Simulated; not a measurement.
# Simulated STM of Fe(100)-(2x1)-In, bridge site, part 4 of 4

Aim: Tersoff-Hamann images and vacuum spectra of Fe(100)-(2x1)-In, bridge site.

Plane-wave DFT, PBE, built-in PAW (the session's first sound run).

So far, work function, upper face (eV): step 2 (relaxing the slab, PBE) 4.07; step 3 (images and spectra, PBE) 4.07; step 4 (another functional: hamiltonian.xc = "lda") 4.36; step 5 (another functional: hamiltonian.xc = "r2scan") 4.18.

### 6. A changed input

This step: plane-wave DFT, PBE, built-in PAW; Tersoff-Hamann images.

A run with a changed input: it repeats the earlier run that gave the images with kpoints.mp_grid.grid from [10, 20, 1] to [3, 5, 1]; its output block differs too.

File input.yaml:

```yaml
crystal:
  lattice:
    - [5.74, 0.0, 0.0]
    - [0.0, 2.87, 0.0]
    - [0.0, 0.0, 25.1376402983]
  atoms:
    - { symbol: Fe, position: [0.0, 0.0, 0.3381383415], spin: 2.5 }
    - { symbol: Fe, position: [0.5, 0.0, 0.3381383415], spin: 2.5 }
    - { symbol: Fe, position: [0.25, 0.5, 0.3952240498], spin: 2.5 }
    - { symbol: Fe, position: [0.75, 0.5, 0.3952240498], spin: 2.5 }
    - { symbol: Fe, position: [0.0028358777, 0.0, 0.4517294046], spin: 2.5 }
    - { symbol: Fe, position: [0.4971641223, 0.0, 0.4517294046], spin: 2.5 }
    - { symbol: Fe, position: [0.25, 0.5, 0.5098855691], spin: 2.5 }
    - { symbol: Fe, position: [0.75, 0.5, 0.5069653902], spin: 2.5 }
    - { symbol: Fe, position: [-0.014488081, 0.0, 0.5622638395], spin: 2.5 }
    - { symbol: Fe, position: [0.514488081, 0.0, 0.5622638395], spin: 2.5 }
    - { symbol: In, position: [0.25, 0.0, 0.6547015532] }
magnetization:
  spin_polarized: true
kpoints:
  mp_grid: { grid: [3, 5, 1] }
hamiltonian:
  xc: pbe
scf:
  occupations: { method: fermi_dirac, width: 0.05 }
  convergence: { dr2_threshold: 1.0e-09 }
  n_extra_bands: 23
efield:
  axis: 3
  dipole_correction: true
  ramp_position: 0.97
  ramp_width: 0.06
output:
  band_densities: [{ e_range: [-0.4, 0] }, { e_range: [0, 0.4] }]
  write_potential: true
  write_density: true
  volumetric_format: npy
```

On the command line:

```
$ dft run input.yaml --threads 4 --pin off --max-ram 12288MiB --backend cpu --events-out ev --progress --plain --runs-dir out
```

Numbers of over 12 decimals in the logs are rounded to 6 here.

Log:

```text
[...]
Crystal: 11 atoms, lattice volume = 414.112 Å³
Basis set: ecut = 420 eV, 8119 PW (Γ)
Bands: 110, of which v1, the nominal top of the filled ones, is band 87 counted from 1 (86 counted from 0)
Symmetry: 4 space group operations
k-points: 6 of 15
[...]
Starting moments: Σ|m| = 25 μB on 10 of 11 sites
[...]
SCF iter   1: F=—  HF=-50395.856563 eV  |F-HF|=—  |Δ(HF+E_count)|=         —  Δρ=4.83e-2 (↑2.87e-2 ↓4.83e-2)  dr2=5.05e1  dr2_m=4.78e0  M=26.078 μB ∫|m|=26.358 μB  β_m=1.00  ethr=3.10e-3  p=0.000 e·Å  D=2.39e-6 V/Å  ΔV_dip=-0.00 eV  dr2_dipole=3.36e0  V_vac-E_F(+/−)=7.04/7.04 eV  ⟨swp⟩=8.3  Hψ=6260  notcnv=0  defer=2
[...]
SCF iter  17: F=-50397.524876 eV  HF=-50397.524876 eV  |F-HF|=1.16e-10  |Δ(HF+E_count)|=  2.04e-10  Δρ=2.21e-7 (↑1.22e-7 ↓2.21e-7)  dr2=4.09e-10  dr2_m=3.25e-11  M=25.705 μB ∫|m|=27.260 μB  ethr=1.00e-12  p=-0.022 e·Å  D=-9.81e-3 V/Å  ΔV_dip=0.25 eV  dr2_dipole=2.72e-12  V_vac-E_F(+/−)=4.07/3.82 eV  ⟨swp⟩=9.9  Hψ=5719  notcnv=0
SCF 1 converged in 17 iterations: F = -50397.524876 eV  dr2 = 4.09e-10
[...]
SCF converged after 17 iterations
Magnetization: 25.7054 μB (99.3527 up, 73.6473 down)
Absolute magnetization: 27.2649 μB (∫|ρ↑−ρ↓|, with the PAW one-centre terms)
[...]
Per-site moments (μB) at R_I (Å): [(2.984093, 1.025266), (2.984093, 1.025266), (2.365037, 1.017928), (2.407677, 1.025266), (2.497603, 1.017928), (2.497603, 1.017928), (2.397345, 1.018604), (2.277388, 0.995057), (2.691650, 0.995057), (2.691650, 0.995057), (-0.060661, 1.144956)]
Free energy (F): -50397.524876 eV
[...]
Internal energy: -50397.412632 eV  (E = F + TS)
E sigma→0 (E₀):  -50397.468754 eV
Entropy (-TS):   -0.112244 eV (-10.204 meV/atom)
Fermi energy:    3.243354 eV
Dipole field:    D = -0.009815 V/Å  (p = -0.022462 e·Å, saw-weighted, corrected)
Work function:   Φ+ = 4.0709 eV   Φ− = 3.8242 eV
[...]
--- Band table (eV; the first three rows and the last of 12) ---
  k-point 0 ↑: bands = [... 83 lower, 1.7338, 1.7431, 1.8628, 1.9136, 1.9299, 1.9814, 2.0427, 2.3209, ... 19 higher]
  k-point 1 ↑: bands = [... 83 lower, 1.8916, 1.9095, 1.9114, 1.9719, 2.0233, 2.0234, 2.1166, 2.2303, ... 19 higher]
  k-point 2 ↑: bands = [... 83 lower, 1.9970, 2.0914, 2.1371, 2.1519, 2.1937, 2.2248, 2.2444, 2.3237, ... 19 higher]
  k-point 5 ↓: bands = [... 83 lower, 4.4793, 4.4954, 4.7172, 4.7518, 4.7976, 4.9454, 4.9831, 5.0071, ... 19 higher]
--- Band densities, each state counted as filled ---
  window                                       electrons  max residual (eV)  cut levels
  e_range: [-0.4, 0]                 2.666667 + 3.133333             6.1e-6           0
  e_range: [0, 0.4]                  1.133333 + 3.533333             8.3e-6           0
```

Run time: 65 s. Hardware: 4 threads of Arm Neoverse V1, shared host; peak memory 1.5 GiB; 4.2 min of CPU time.

```tsv
quantity	this run	earlier run	difference
work function, upper face (eV)	4.071	4.068	0.0028
work function, lower face (eV)	3.824	3.805	0.019
dipole along the normal (e·Å)	-0.02246	-0.02398	0.0015
total moment (μB)	25.71	25.88	-0.17
decay constant at -0.4 V (Å⁻¹)	1.074	1.093	-0.018
corrugation at -0.4 V, setpoint from 3 Å (Å)	1.714	1.259	0.46
corrugation at -0.4 V, setpoint from 3 Å, polarised tip (Å)	1.526	1.180	0.35
decay constant at +0.4 V (Å⁻¹)	1.102	1.069	0.034
corrugation at +0.4 V, setpoint from 3 Å (Å)	1.273	1.250	0.023
```

What moves beyond 0.01 in its unit (for the dipole 0.5 % and 5e-5 e·Å, for corrugations under 0.1 Å a tenth of their size): corrugation at -0.4 V, setpoint from 3 Å (+0.455 Å), corrugation at -0.4 V, setpoint from 3 Å, polarised tip (+0.346 Å), dipole along the normal (+0.00152 e·Å), total moment (-0.173 μB) and decay constant at +0.4 V (+0.0338 Å⁻¹), among others.

The change shows in the results, which are not taken further.

### 7. Varying the input: crystal.symmetry = {"detect": false}

Another changed input: it repeats the earlier run that gave the images with crystal.symmetry to detect: false; its output block differs too.

Changes to input.yaml since step 6:

```diff
@@ -17,2 +17,3 @@
     - { symbol: In, position: [0.25, 0.0, 0.6547015532] }
+  symmetry: { detect: false }
 magnetization:
@@ -20,3 +21,3 @@
 kpoints:
-  mp_grid: { grid: [3, 5, 1] }
+  mp_grid: { grid: [10, 20, 1] }
 hamiltonian:
```

Log:

```text
[...]
Crystal: 11 atoms, lattice volume = 414.112 Å³
Basis set: ecut = 420 eV, 8119 PW (Γ)
Bands: 110, of which v1, the nominal top of the filled ones, is band 87 counted from 1 (86 counted from 0)
Symmetry: 1 space group operations
k-points: 102 of 200 (time reversal used)
[...]
Starting moments: Σ|m| = 25 μB on 10 of 11 sites
[...]
SCF iter   1: F=—  HF=-50395.867838 eV  |F-HF|=—  |Δ(HF+E_count)|=         —  Δρ=4.82e-2 (↑2.85e-2 ↓4.82e-2)  dr2=5.04e1  dr2_m=4.75e0  M=26.050 μB ∫|m|=26.336 μB  β_m=1.00  ethr=3.10e-3  p=0.000 e·Å  D=2.39e-6 V/Å  ΔV_dip=-0.00 eV  dr2_dipole=3.19e0  V_vac-E_F(+/−)=7.03/7.03 eV  ⟨swp⟩=9.1  Hψ=110410  notcnv=0  defer=90
[...]
SCF iter  17: F=-50397.585154 eV  HF=-50397.585154 eV  |F-HF|=2.62e-10  |Δ(HF+E_count)|=  3.20e-10  Δρ=1.44e-7 (↑1.25e-7 ↓1.44e-7)  dr2=2.40e-10  dr2_m=1.32e-11  M=25.879 μB ∫|m|=27.288 μB  ethr=1.00e-12  p=-0.024 e·Å  D=-1.05e-2 V/Å  ΔV_dip=0.26 eV  dr2_dipole=4.19e-12  V_vac-E_F(+/−)=4.07/3.80 eV  ⟨swp⟩=10.3  Hψ=86972  notcnv=0
SCF 1 converged in 17 iterations: F = -50397.585154 eV  dr2 = 2.40e-10
[...]
SCF converged after 17 iterations
Magnetization: 25.8788 μB (99.4394 up, 73.5606 down)
Absolute magnetization: 27.2925 μB (∫|ρ↑−ρ↓|, with the PAW one-centre terms)
[...]
Per-site moments (μB) at R_I (Å): [(2.983672, 1.025266), (2.983672, 1.025266), (2.393920, 1.017928), (2.412370, 1.025266), (2.496112, 1.017928), (2.496112, 1.017928), (2.380957, 1.018604), (2.293019, 0.995057), (2.719131, 0.995057), (2.719131, 0.995057), (-0.035091, 1.144956)]
Free energy (F): -50397.585154 eV
[...]
Internal energy: -50397.479678 eV  (E = F + TS)
E sigma→0 (E₀):  -50397.532416 eV
Entropy (-TS):   -0.105477 eV (-9.589 meV/atom)
Fermi energy:    3.240630 eV
Dipole field:    D = -0.010478 V/Å  (p = -0.023980 e·Å, saw-weighted, corrected)
Work function:   Φ+ = 4.0681 eV   Φ− = 3.8047 eV
[...]
--- Band table (eV; the first three rows and the last of 204) ---
  k-point 0 ↑: bands = [... 83 lower, 1.7279, 1.7335, 1.8538, 1.9010, 1.9088, 1.9752, 2.0311, 2.3124, ... 19 higher]
  k-point 1 ↑: bands = [... 83 lower, 1.7512, 1.7943, 1.8631, 1.8944, 1.9780, 2.0006, 2.0431, 2.3022, ... 19 higher]
  k-point 2 ↑: bands = [... 83 lower, 1.7963, 1.8799, 1.8931, 1.9347, 1.9966, 1.9987, 2.1792, 2.2827, ... 19 higher]
  k-point 101 ↓: bands = [... 83 lower, 4.5229, 4.5773, 4.5857, 4.6650, 4.8520, 4.8581, 4.9222, 4.9816, ... 19 higher]
--- Band densities, each state counted as filled ---
  window                                       electrons  max residual (eV)  cut levels
  e_range: [-0.4, 0]                 2.385000 + 3.015000             6.1e-6           0
  e_range: [0, 0.4]                  1.040000 + 3.680000             9.3e-6           0
```

Elapsed: 18 min, on 4 threads; peak memory 8 GiB.

Numbers from this step:

```
energy at zero smearing        : -50397.5324 eV
total moment                   : 25.88 μB
work function, upper face      : 4.068 eV
work function, lower face      : 3.805 eV
dipole along the normal        : -0.02398 e·Å
decay constant at -0.4 V       : 1.093 Å⁻¹
decay constant at +0.4 V       : 1.069 Å⁻¹
step between the vacuum levels : 0.2634 eV
```

Tip height over the top atom over a1 and a2. Constant current at the density 1.376e-04 e/Å^3, sample bias -0.4 V.

Values in Å, 12 rows by 16 columns, each cell a mean:
```
3.00 3.13 3.23 3.28 3.30 3.28 3.21 3.11 2.94 2.74 2.50 2.24 2.13 2.29 2.54 2.78
2.99 3.13 3.22 3.28 3.30 3.27 3.21 3.11 2.94 2.73 2.49 2.24 2.12 2.28 2.53 2.77
2.98 3.12 3.22 3.27 3.29 3.26 3.20 3.10 2.93 2.73 2.48 2.22 2.10 2.26 2.52 2.76
2.97 3.11 3.21 3.26 3.28 3.26 3.19 3.09 2.92 2.71 2.46 2.21 2.09 2.25 2.51 2.75
2.97 3.10 3.20 3.26 3.28 3.25 3.19 3.09 2.91 2.70 2.45 2.19 2.07 2.24 2.50 2.74
2.96 3.10 3.20 3.25 3.27 3.25 3.18 3.08 2.91 2.70 2.45 2.19 2.07 2.23 2.49 2.74
2.96 3.10 3.20 3.26 3.27 3.25 3.19 3.08 2.91 2.70 2.45 2.19 2.07 2.23 2.50 2.74
2.97 3.11 3.20 3.26 3.28 3.25 3.19 3.09 2.91 2.71 2.46 2.20 2.08 2.24 2.50 2.75
2.98 3.12 3.21 3.27 3.29 3.26 3.20 3.10 2.92 2.72 2.47 2.22 2.10 2.26 2.52 2.76
2.99 3.13 3.22 3.28 3.29 3.27 3.21 3.11 2.93 2.73 2.49 2.23 2.11 2.27 2.53 2.77
3.00 3.13 3.23 3.28 3.30 3.28 3.21 3.11 2.94 2.74 2.50 2.24 2.12 2.28 2.54 2.78
3.00 3.13 3.23 3.29 3.30 3.28 3.22 3.12 2.94 2.74 2.50 2.25 2.13 2.29 2.54 2.78
```
Columns: a1 from 0 to 0.95; rows upwards: a2 from 0 to 0.95.

Tip height over the top atom over a1 and a2. Constant current at the density 1.128e-04 e/Å^3, sample bias -0.4 V, tip polarisation 0.4 along the up spin.

Ten even steps from '_' (2.12 Å) to '@' (3.30 Å):
```
##%%@@@@@@@@@@@@@@%%##++==::..__..::==++
##%%%%@@@@@@@@@@%%%%##++==::..__..::==++
##%%%%@@@@@@@@@@%%%%##++==::..__..::==++
##%%%%@@@@@@@@@@%%%%##++==::..__..::==++
##%%%%@@@@@@@@@@%%%%##++==::______::==++
##%%%%@@@@@@@@@@%%%%##++==::______::==++
**##%%@@@@@@@@@@%%##**++==::______::==++
**##%%@@@@@@@@@@%%##**++==::______::==++
**##%%@@@@@@@@@@%%##**++==::______::==++
**##%%@@@@@@@@@@%%##**++==::______::==++
**##%%@@@@@@@@@@%%##**++==::______::==++
**##%%@@@@@@@@@@%%##**++==::______::==++
**##%%@@@@@@@@@@%%##**++==::______::==++
##%%%%@@@@@@@@@@%%%%##++==::______::==++
##%%%%@@@@@@@@@@%%%%##++==::______::==++
##%%%%@@@@@@@@@@%%%%##++==::..__..::==++
##%%%%@@@@@@@@@@%%%%##++==::..__..::==++
##%%%%@@@@@@@@@@%%%%##++==::..__..::==++
##%%@@@@@@@@@@@@@@%%##++==::..__..::==++
##%%@@@@@@@@@@@@@@%%##++==::..__..::==++
```
Columns: a1 from 0 to 0.95; rows upwards: a2 from 0 to 0.95.

Tip height over the top atom over a1 and a2. Constant current at the density 1.568e-04 e/Å^3, sample bias +0.4 V.

Ten even steps from '_' (2.05 Å) to '@' (3.30 Å):
```
##%%@@@@@@@@@@@@@@%%##**==::..__..::==**
##%%@@@@@@@@@@@@@@%%##**==::..__..::==**
##%%@@@@@@@@@@@@@@%%##**==::..__..::==**
##%%%%@@@@@@@@@@%%%%##**==::..__..::==**
##%%%%@@@@@@@@@@%%%%##++==::..__..::==++
##%%%%@@@@@@@@@@%%%%##++==::______::==++
##%%%%@@@@@@@@@@%%%%##++==::______::==++
##%%%%@@@@@@@@@@%%%%##++==::______::==++
##%%%%@@@@@@@@@@%%%%##++==::______::==++
##%%%%@@@@@@@@@@%%%%##++==::______::==++
##%%%%@@@@@@@@@@%%%%##++==::______::==++
##%%%%@@@@@@@@@@%%%%##++==::______::==++
##%%%%@@@@@@@@@@%%%%##++==::______::==++
##%%%%@@@@@@@@@@%%%%##++==::______::==++
##%%%%@@@@@@@@@@%%%%##++==::..__..::==++
##%%%%@@@@@@@@@@%%%%##**==::..__..::==**
##%%@@@@@@@@@@@@@@%%##**==::..__..::==**
##%%@@@@@@@@@@@@@@%%##**==::..__..::==**
##%%@@@@@@@@@@@@@@%%##**==::..__..::==**
##%%@@@@@@@@@@@@@@%%##**==::..__..::==**
```
Columns: a1 from 0 to 0.95; rows upwards: a2 from 0 to 0.95.

Tip height over the top atom over a1 and a2. Constant current at the density 1.540e-04 e/Å^3, sample bias +0.4 V, tip polarisation 0.4 along the up spin.

Values in Å, 12 rows by 16 columns, each cell a mean:
```
3.00 3.13 3.22 3.27 3.29 3.27 3.21 3.11 2.95 2.76 2.53 2.30 2.20 2.34 2.57 2.80
3.00 3.12 3.22 3.27 3.29 3.26 3.20 3.11 2.94 2.75 2.53 2.30 2.19 2.33 2.57 2.79
2.99 3.12 3.21 3.26 3.28 3.25 3.19 3.10 2.93 2.75 2.52 2.28 2.18 2.32 2.56 2.78
2.98 3.11 3.20 3.25 3.27 3.24 3.18 3.09 2.92 2.73 2.51 2.27 2.16 2.31 2.55 2.77
2.97 3.10 3.19 3.24 3.26 3.24 3.18 3.08 2.92 2.73 2.50 2.26 2.15 2.30 2.54 2.76
2.97 3.10 3.19 3.24 3.26 3.23 3.17 3.08 2.91 2.72 2.49 2.26 2.15 2.30 2.53 2.76
2.97 3.10 3.19 3.24 3.26 3.24 3.18 3.08 2.91 2.72 2.49 2.26 2.15 2.30 2.53 2.76
2.97 3.10 3.19 3.25 3.27 3.24 3.18 3.09 2.92 2.73 2.50 2.27 2.16 2.31 2.54 2.77
2.98 3.11 3.20 3.26 3.27 3.25 3.19 3.09 2.93 2.74 2.51 2.28 2.17 2.32 2.55 2.78
2.99 3.12 3.21 3.27 3.28 3.26 3.20 3.10 2.94 2.75 2.52 2.29 2.18 2.33 2.56 2.79
3.00 3.13 3.22 3.27 3.29 3.27 3.21 3.11 2.95 2.76 2.53 2.30 2.19 2.34 2.57 2.79
3.00 3.13 3.22 3.28 3.29 3.27 3.21 3.11 2.95 2.76 2.54 2.30 2.20 2.34 2.58 2.80
```
Columns: a1 from 0 to 0.95; rows upwards: a2 from 0 to 0.95.

```tsv
quantity	this run	earlier run	difference
work function, upper face (eV)	4.068	4.068	1.6e-5
work function, lower face (eV)	3.805	3.805	-1.2e-5
dipole along the normal (e·Å)	-0.02398	-0.02398	-2.5e-6
total moment (μB)	25.88	25.88	-1.2e-6
decay constant at -0.4 V (Å⁻¹)	1.093	1.093	5.4e-8
corrugation at -0.4 V, setpoint from 3 Å (Å)	1.259	1.259	-3.0e-7
corrugation at -0.4 V, setpoint from 3 Å, polarised tip (Å)	1.180	1.180	-3.5e-7
decay constant at +0.4 V (Å⁻¹)	1.069	1.069	1.4e-7
corrugation at +0.4 V, setpoint from 3 Å (Å)	1.250	1.250	-3.6e-7
```

Nothing in the table moves by 0.01 in its unit (for the dipole 0.5 % and 5e-5 e·Å).

### 8. Results

```yaml
work_function: 4.07 eV
filled_states_sample_bias_minus_0p05_v_setpoint_the_mean_density_at_3_a: corrugation 1.7 Å, highest over In
filled_states_sample_bias_minus_0p05_v_setpoint_the_mean_density_at_5_a: corrugation 0.58 Å, highest over In
filled_states_sample_bias_minus_0p4_v_setpoint_the_mean_density_at_3_a: corrugation 1.3 Å, highest over In
filled_states_sample_bias_minus_0p4_v_setpoint_the_mean_density_at_5_a: corrugation 0.55 Å, highest over In
filled_states_sample_bias_minus_1p2_v_setpoint_the_mean_density_at_3_a: corrugation 1.2 Å, highest over In
filled_states_sample_bias_minus_1p2_v_setpoint_the_mean_density_at_5_a: corrugation 0.53 Å, highest over In
empty_states_sample_bias_plus_0p05_v_setpoint_the_mean_density_at_3_a: corrugation 1.8 Å, highest over In
empty_states_sample_bias_plus_0p05_v_setpoint_the_mean_density_at_5_a: corrugation 0.54 Å, highest over In
empty_states_sample_bias_plus_0p4_v_setpoint_the_mean_density_at_3_a: corrugation 1.3 Å, highest over In
empty_states_sample_bias_plus_0p4_v_setpoint_the_mean_density_at_5_a: corrugation 0.47 Å, highest over In
empty_states_sample_bias_plus_1p2_v_setpoint_the_mean_density_at_3_a: corrugation 1.3 Å, highest over In
empty_states_sample_bias_plus_1p2_v_setpoint_the_mean_density_at_5_a: corrugation 0.50 Å, highest over In
```

In words: The bright spots lie over In in the filled states and over In in the empty states, with corrugations from 0.47 to 1.8 Å. Between 3 and 5 Å the density falls as exp(−2κz) with κ from 1.01 to 1.14 Å⁻¹, so the current drops by a factor of 7.6 to 9.7 per ångström. A spin-polarised tip changes the corrugation; over all biases run the largest change is from 1.7 to 1.5 Å. Windows of 0.1 eV or less hold few states of the mesh, so their images are sensitive to sampling. The Tersoff-Hamann model takes an s-wave tip and leaves out forces between tip and sample. The in-plane cell was held at the value typed in, not relaxed. The magnetic order is the one reached from the typed start; other orders were not compared. Spin-orbit coupling is left out, which matters for the bands of elements this heavy.

[Logs are printed without paths, hosts, clocks, repeated set-up lines and the standing remarks that a program may print on its own settings, such as how far it seeks lower states.]

[Hosts, paths, dates, database ids (printed as entryN), source tags and the programs' standing remarks are cut or masked in the printed files.]
